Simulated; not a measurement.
# Pd(111): 3d core-level shift between the first two layers, and attenuation of the second-layer line

## What is wanted

A Pd 3d spectrum from a (111) surface contains a line from the outermost atoms and lines from those beneath. Their separation is comparable with their widths, so they overlap, and a fit needs a shift and an intensity ratio to start from. This memo asks how much of the shift is already present in the ground-state potential, how much the response to the core hole adds, and how much weaker the deeper line is at a photon energy of 450 eV.

The slab has four layers with one atom of the cell in each. The outer site is in the first layer, the deeper one in the second.

| quantity | symbol | value | unit | origin |
| --- | --- | --- | --- | --- |
| electrostatic potential at the outer Pd nucleus, from the cell's mean (own nucleus left out) | $\phi_o$ | −7244.445 | V | computed [1] |
| the same at the deeper Pd nucleus | $\phi_d$ | −7244.125 | V | computed [1] |
| 3d binding energy of the deeper site from the Fermi level, total-energy difference with a screened core hole (centre of gravity) | $B_d$ | 334.632 | eV | computed [1] |
| the same for the outer site | $B_o$ | 334.439 | eV | computed [1] |
| depth of the outer site below the outermost atom | $z_o$ | 0 | Å | from the cell |
| depth of the deeper site | $z_d$ | 2.31 | Å | from the cell |
| work function | $\Phi$ | 5.28 | eV | computed [1] |
| valence-electron density (outer electrons over the area times the thickness of the slab plus 2 Å) | $n$ | 0.688 | 1/Å³ | from the cell |
| photon energy | $h\nu$ | 450 | eV | chosen condition |
| emission angle from the normal | $\theta$ | 30 | deg | chosen condition |

[1] Computed: unnamed code, DFT, PBE, plane-wave PAW, own files, scalar-relativistic.

Constants: $\hbar^2/2m_0$ = 3.81 eV Å²; $e^2/4\pi\varepsilon_0$ = 14.4 eV Å; $a_B$ = 0.52918 Å.

## Shift from the ground-state potential

A deep core orbital is compact. If the potential from its surroundings is taken as constant over the orbital, a change $\Delta\phi$ at the nucleus moves the level by $-e\Delta\phi$. The binding energy, counted from the common Fermi level, then moves by $+e\Delta\phi$. Outer less deeper site:

$$\Delta_i = e(\phi_o-\phi_d) = (-7244.445)-(-7244.125) = -0.320\ \text{eV}$$

The zero of potential cancels. The outer 3d electrons are less strongly bound, as expected for a metal with a d band more than half full. In the usual explanation, the band is narrower at the surface and must move up to keep its filling under the common Fermi level, taking the core levels with it. The band itself was not examined here. Since a shift can arise in this way without a charged surface atom, it can't be read as a measure of charge.

## What the core hole adds

Photoemission measures $E(N-1,\ \text{hole screened})-E(N)$. The total-energy differences give

$$\Delta_f = B_o-B_d = 334.439-334.632 = -0.193\ \text{eV}$$

$$\Delta_f-\Delta_i = -0.193+0.320 = 0.127 \approx 0.13\ \text{eV}$$

This part opposes the initial-state shift and removes about two fifths of it. If it were all screening, the relaxation energy would be 0.13 eV smaller at the outer site. Counting neighbours can't confirm this. A surface atom has fewer of them to supply charge, but a narrower d band can also screen a hole better, as long as it has room for the charge. In Pd the d band is nearly full, which limits that second effect, but the screening charge was not examined here. The remainder also contains the difference between the potential at the nucleus and the one the 3d orbital feels over its extent, exchange and correlation included, and the interaction between the repeated holes of the cell. These contributions are not separated.

## Attenuation of the deeper line

Energy balance gives the kinetic energy outside the solid:

$$E_{kin}=h\nu-B_d-\Phi = 450-334.632-5.28 = 110.1\ \text{eV}$$

For the mean free path, the valence electrons are replaced by a uniform gas whose only loss is the plasmon. Summing the losses over wave vectors from $q_{min}=\omega_p/v$ to $q_c\approx\omega_p/v_F$ gives

$$\frac{1}{\lambda}=\frac{\hbar\omega_p}{2a_BE}\ln\frac{q_c}{q_{min}}=\frac{\hbar\omega_p}{2a_BE}\ln\frac{v}{v_F},\qquad \frac{v}{v_F}=\sqrt{\frac{E}{E_F}}$$

with $E$ counted from the bottom of the band. The gas parameters are

$$E_F=\frac{\hbar^2}{2m_0}(3\pi^2n)^{2/3}=3.81\times(20.37)^{2/3}=28.4\ \text{eV}$$

$$\hbar\omega_p=\sqrt{8\pi n\,\frac{e^2}{4\pi\varepsilon_0}\,\frac{\hbar^2}{2m_0}}=\sqrt{17.29\times14.4\times3.81}=30.8\ \text{eV}$$

The energy inside the solid and the mean free path follow:

$$E=E_{kin}+\Phi+E_F=110.1+5.28+28.4=143.8\ \text{eV}$$

$$\lambda=\frac{2\times0.52918\times143.8}{30.8\times\ln\sqrt{143.8/28.4}}=\frac{2\times0.52918\times143.8}{30.8\times0.8110}=6.1\ \text{Å}$$

With the depth difference of 2.31 Å and emission at 30° from the normal, the intensity ratio per atom is

$$\frac{I_d}{I_o}=\exp\left(-\frac{z_d-z_o}{\lambda\cos\theta}\right)=\exp\left(-\frac{2.31}{6.1\times0.8660}\right)=0.65$$

| step | symbol | value | unit |
| --- | --- | --- | --- |
| initial-state shift, outer less deeper | $\Delta_i$ | −0.320 | eV |
| shift with the screened hole | $\Delta_f$ | −0.193 | eV |
| final-state part | $\Delta_f - \Delta_i$ | 0.13 | eV |
| kinetic energy in vacuum, deeper site | $E_{kin}$ | 110.1 | eV |
| free-electron Fermi energy | $E_F$ | 28.4 | eV |
| plasma energy | $\hbar\omega_p$ | 30.8 | eV |
| kinetic energy inside | $E$ | 143.8 | eV |
| mean free path for plasmon loss | $\lambda$ | 6.1 | Å |
| intensity of the deeper site relative to the outer one, per atom | $I_d/I_o$ | 0.65 | – |

| quantity | by hand | reference | unit | hand value less reference |
| --- | --- | --- | --- | --- |
| initial-state shift, against the total-energy (screened-hole) shift | −0.320 | −0.193 (a) | eV | −0.127 |

(a) Full calculation, as in [1].

## How far the numbers can be trusted

**The shift.** The reference is a calculation at the same level (PBE, scalar-relativistic), not a measurement. The ground-state potential gives the same sign as the screened shift and a size 0.127 eV larger. This comparison doesn't show which of the two lies closer to the shift in a spectrum.

The reference has a weakness of its own. With one atom per layer in the cell, every atom of the layer carries a hole, whereas photoemission makes isolated ones. At the surface, a hole and its screening charge can form a dipole along the normal, and parallel dipoles side by side repel. This argues that $B_o$ is raised more than $B_d$, so that part of the 0.13 eV comes from the repeated holes. Other interactions between the holes may act either way.

The geometry sets a further limit. The lattice constant is the measured one, not the one PBE would give, and the two middle layers were kept at their bulk spacing, so the deeper site was not relaxed. How much this changes the two shifts and $z_d$ was not calculated.

**The attenuation.** The mean free path has no reference here, and its model is crude for Pd. The density counts the 4d electrons as free, so $E_F$ is a parameter of the gas, far above the real occupied bandwidth. The real loss spectrum is broad, and the omitted electron-hole pairs and d-band transitions shorten $\lambda$. The logarithm is also small: raising $q_c$ by a fifth shortens $\lambda$ by about a fifth, and lowering it by a fifth lengthens $\lambda$ by nearly two fifths. The ratio is more forgiving, since either change moves it by only about a tenth of its value.

The exponential also leaves out diffraction of the photoelectron. In a single crystal at this kinetic energy, diffraction can change the ratio at one fixed angle by tens of per cent.

## Answer for use

The ground-state potential places the outer 3d line 0.320 eV below the deeper one in binding energy. The calculation with the hole takes back 0.13 eV, which combines the hole's response, the finite extent of the orbital, exchange and correlation, and the interaction between repeated holes. A measured shift for clean Pd(111), where one is at hand, is the better start for a fit. Without one, a fit can start anywhere between −0.193 and −0.320 eV. If the dipole argument holds, −0.193 eV is not negative enough. The two values are not limits, their difference of 0.13 eV is the least doubt to allow, and the shift should be left free. The deeper site contributes about 0.65 of the outer site's intensity per atom, more probably less than more as far as inelastic losses are concerned. Layers below the second add further intensity, and the second layer of so thin a slab is not a substitute for bulk Pd.

## The next calculation

The first improvement is a single hole in a laterally larger cell, on a thicker slab that has at least its first two layers relaxed and also supplies a bulk-like site. If the dipole argument holds, removing that repulsion makes the screened shift more negative and the final-state part smaller; the sign of the remaining changes is open. The ground-state 3d eigenvalues of the two sites would then separate the orbital's finite extent from true screening.

For the intensity, a mean free path from the computed loss function of Pd would include the missing channels, which act to lower the ratio. Spectra averaged over several emission angles would reduce the effect of diffraction.

Wall times in the study that this comes from, which may hold more runs than are used here (PBE, Pd, 4 atoms, k-mesh 18×18×1), all on 4 threads of Arm Neoverse V2, shared host:

| run | cutoff | wall time |
| --- | --- | --- |
| relaxation of atoms | 420 eV | 8.3 s |
| SCF, core-level binding energies and fields at the nuclei | 600 eV | 28 s |
